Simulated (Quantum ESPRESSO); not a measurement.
## How biaxial strain moves the moments of MnPt

Wanted: the trend of the moments of MnPt with biaxial strain.

Main program and level: Quantum ESPRESSO 7.5; PBE; plane waves with GBRV 1.5 PBE potentials, no spin-orbit coupling.

Report form: the programs' logs are mostly left out.

### Step 1. Set-up

The structure is tetragonal, space group P4/mmm (No. 123). Conventional cell: a = 2.828 Å, b = 2.828 Å, c = 3.670 Å, α = 90.00°, β = 90.00°, γ = 90.00°. Nearest to Mn lie 8 Pt at 2.71 Å and 4 Mn at 2.83 Å. Nearest to Pt lie 8 Mn at 2.71 Å and 4 Pt at 2.83 Å. Farther neighbours are not listed.

The lattice constants were typed from memory of published values and not checked against a source.

### Step 2. Biaxial 0.97, ferro ++

Lengths in the Cartesian xy plane scale by the factor; z is kept. Atoms keep their fractional places. Seeded atoms are those given a starting moment.

Contents of pw.in:

```
&CONTROL
  calculation = 'scf'
  prefix = 'pwscf'
  outdir = './tmp'
  pseudo_dir = './pseudo'
  disk_io = 'nowf'
  tprnfor = .true.
  tstress = .true.
/
&SYSTEM
  ibrav = 0
  celldm(1) = 8
  nat = 4
  ntyp = 2
  ecutwfc = 40
  ecutrho = 280
  nbnd = 44
  occupations = 'smearing'
  smearing = 'fd'
  degauss = 0.00367493
  nspin = 2
  starting_magnetization(1) = 0.2333
  starting_magnetization(2) = 0
/
&ELECTRONS
  conv_thr = 8d-09
  electron_maxstep = 150
  mixing_beta = 0.3
/
ATOMIC_SPECIES
Mn     54.9380 mn_pbe_v1.5.uspp.F.UPF
Pt    195.0840 pt_pbe_v1.4.uspp.F.UPF
CELL_PARAMETERS alat
   0.9165171704435    0.0000000000000    0.0000000000000
   0.0000000000000    0.9165171704435    0.0000000000000
   0.0000000000000    0.0000000000000    0.8669118596721
ATOMIC_POSITIONS crystal
Mn      0.0000000000    0.0000000000    0.0000000000
Mn      0.5000000000    0.5000000000    0.0000000000
Pt      0.5000000000    0.0000000000    0.5000000000
Pt      0.0000000000    0.5000000000    0.5000000000
K_POINTS automatic
8 8 8 0 0 0
```

Run with:

```console
$ OMP_NUM_THREADS=1 mpirun -n 4 pw.x -nk 4 -in pw.in > pw.out
```

Wall time 62 s (4 MPI ranks of Arm Neoverse V1, shared host); peak memory 0.5 GiB.

Spin moment in the atom's sphere by atom:

| atom | spin moment in the atom's sphere (μB) |
| --- | --- |
| Mn1 | 3.54 |
| Mn2 | 3.54 |
| Pt3 | 0.31 |
| Pt4 | 0.31 |

This step gave:

```
smearing term TS       : 0.02607 eV
pressure               : 15.05 GPa
magnetization          : 7.838 μB
absolute magnetization : 8.06 μB
final state            : ferromagnetic
```

### Step 3. Biaxial 0.97, antiferro +-

pw.in, as its differences from that of step 2:

```diff
@@ -13,6 +13,6 @@
   nat = 4
-  ntyp = 2
+  ntyp = 3
   ecutwfc = 40
   ecutrho = 280
-  nbnd = 44
+  nbnd = 41
   occupations = 'smearing'
@@ -22,3 +22,4 @@
   starting_magnetization(1) = 0.2333
-  starting_magnetization(2) = 0
+  starting_magnetization(2) = -0.2333
+  starting_magnetization(3) = 0
 /
@@ -30,3 +31,4 @@
 ATOMIC_SPECIES
-Mn     54.9380 mn_pbe_v1.5.uspp.F.UPF
+Mn1    54.9380 mn_pbe_v1.5.uspp.F.UPF
+Mn2    54.9380 mn_pbe_v1.5.uspp.F.UPF
 Pt    195.0840 pt_pbe_v1.4.uspp.F.UPF
@@ -37,4 +39,4 @@
 ATOMIC_POSITIONS crystal
-Mn      0.0000000000    0.0000000000    0.0000000000
-Mn      0.5000000000    0.5000000000    0.0000000000
+Mn1     0.0000000000    0.0000000000    0.0000000000
+Mn2     0.5000000000    0.5000000000    0.0000000000
 Pt      0.5000000000    0.0000000000    0.5000000000
```

It took 54 s on 4 MPI ranks; peak memory 0.5 GiB; 3.6 min of CPU time.

Spin moment in the atom's sphere by atom:

| atom | spin moment in the atom's sphere (μB) |
| --- | --- |
| Mn1 | 3.55 |
| Mn2 | -3.55 |
| Pt3 | 0.00 |
| Pt4 | 0.00 |

Read from the output:

- smearing term TS: 0.007374 eV
- pressure: 11.03 GPa
- magnetization: 0 μB
- absolute magnetization: 7.534 μB
- final state: antiferromagnetic

### Step 4. Biaxial 0.97, no spin polarisation

pw.in, as its differences from that of step 3:

```diff
@@ -13,3 +13,3 @@
   nat = 4
-  ntyp = 3
+  ntyp = 2
   ecutwfc = 40
@@ -20,6 +20,2 @@
   degauss = 0.00367493
-  nspin = 2
-  starting_magnetization(1) = 0.2333
-  starting_magnetization(2) = -0.2333
-  starting_magnetization(3) = 0
 /
@@ -31,4 +27,3 @@
 ATOMIC_SPECIES
-Mn1    54.9380 mn_pbe_v1.5.uspp.F.UPF
-Mn2    54.9380 mn_pbe_v1.5.uspp.F.UPF
+Mn     54.9380 mn_pbe_v1.5.uspp.F.UPF
 Pt    195.0840 pt_pbe_v1.4.uspp.F.UPF
@@ -39,4 +34,4 @@
 ATOMIC_POSITIONS crystal
-Mn1     0.0000000000    0.0000000000    0.0000000000
-Mn2     0.5000000000    0.5000000000    0.0000000000
+Mn      0.0000000000    0.0000000000    0.0000000000
+Mn      0.5000000000    0.5000000000    0.0000000000
 Pt      0.5000000000    0.0000000000    0.5000000000
```

Elapsed: 25 s, on 4 MPI ranks; peak memory 0.39 GiB; 99 s of CPU time.

Numbers from this step:

```
smearing term TS : 0.07494 eV
pressure         : -11.29 GPa
final state      : non-magnetic (no spin polarisation)
```

### Step 5. Biaxial 1.03, ferro ++

pw.in, as its differences from that of step 4:

```diff
@@ -16,3 +16,3 @@
   ecutrho = 280
-  nbnd = 41
+  nbnd = 44
   occupations = 'smearing'
@@ -20,2 +20,5 @@
   degauss = 0.00367493
+  nspin = 2
+  starting_magnetization(1) = 0.2333
+  starting_magnetization(2) = 0
 /
@@ -30,4 +33,4 @@
 CELL_PARAMETERS alat
-   0.9165171704435    0.0000000000000    0.0000000000000
-   0.0000000000000    0.9165171704435    0.0000000000000
+   0.9732089541823    0.0000000000000    0.0000000000000
+   0.0000000000000    0.9732089541823    0.0000000000000
    0.0000000000000    0.0000000000000    0.8669118596721
```

It took 58 s on 4 MPI ranks; peak memory 0.54 GiB; 3.8 min of CPU time.

This step gave:

```
smearing term TS       : 0.01465 eV
pressure               : -5.770 GPa
magnetization          : 8.714 μB
absolute magnetization : 8.912 μB
final state            : ferromagnetic
largest moment         : 3.895 μB
```

### Step 6. All points

The runs not shown differ from these in the moved quantity alone.

States, by row:

| biaxial | ferro ++ | antiferro +- | no spin polarisation |
| --- | --- | --- | --- |
| 0.97 | ferromagnetic | antiferromagnetic | non-magnetic |
| 0.98 | ferromagnetic | antiferromagnetic | non-magnetic |
| 0.99 | ferromagnetic | antiferromagnetic | non-magnetic |
| 1 | ferromagnetic | antiferromagnetic | non-magnetic |
| 1.01 | ferromagnetic | antiferromagnetic | non-magnetic |
| 1.02 | ferromagnetic | antiferromagnetic | non-magnetic |
| 1.03 | ferromagnetic | antiferromagnetic | non-magnetic |

Largest site moment against biaxial:

| biaxial (factor) | ferro ++ (μB) | antiferro +- (μB) |
| --- | --- | --- |
| 0.9700 | 3.54 | 3.55 |
| 0.9800 | 3.62 | 3.61 |
| 0.9900 | 3.68 | 3.67 |
| 1.0000 | 3.75 | 3.72 |
| 1.0100 | 3.80 | 3.77 |
| 1.0200 | 3.85 | 3.82 |
| 1.0300 | 3.90 | 3.86 |

Table of energy less that of the parallel start by biaxial; values in meV a seeded atom:

| biaxial (factor) | antiferro +- | no spin polarisation |
| --- | --- | --- |
| 0.9700 | -411 | 617 |
| 0.9800 | -389 | 735 |
| 0.9900 | -365 | 852 |
| 1.0000 | -340 | 969 |
| 1.0100 | -315 | 1084 |
| 1.0200 | -290 | 1197 |
| 1.0300 | -266 | 1307 |

Energy over the lowest against biaxial; values in meV an atom:

| biaxial (factor) | ferro ++ | antiferro +- | no spin polarisation |
| --- | --- | --- | --- |
| 0.9700 | 232 | 26.6 | 541 |
| 0.9800 | 204 | 10.0 | 572 |
| 0.9900 | 184 | 1.44 | 610 |
| 1.0000 | 170 | 0 | 655 |
| 1.0100 | 163 | 5.20 | 705 |
| 1.0200 | 161 | 16.4 | 760 |
| 1.0300 | 166 | 33.1 | 819 |

### Step 7. What came out

```
moment, parallel start       : 3.54 to 3.90 μB
states met from these starts : antiferromagnetic and ferromagnetic
```

The moment of the parallel start goes from 3.54 μB at 0.97 to 3.90 μB at 1.03. The net moment of the cell goes from 7.84 to 8.71 μB. The radius of the spheres follows the nearest distance, so part of the change of the site moments is the spheres'. The largest moment of the start antiferro +- lies between 3.55 and 3.86 μB. The start antiferro +- lies under the parallel one at every finished point, by 266 to 411 meV a seeded atom.

[Logs and program files are shortened in this print: banners, set-up blocks, solver, clock and traceback lines can be left out without a mark of their own.]

[Logs are printed without paths, hosts, clocks, repeated set-up lines and the standing remarks that a program may print on its own settings, such as how far it seeks lower states.]

[Hosts, paths, dates, database ids (printed as entryN), source tags and the programs' standing remarks are cut or masked in the printed files.]

[Where a cell is said to come from a database of computed structures, the database is the Materials Project.]
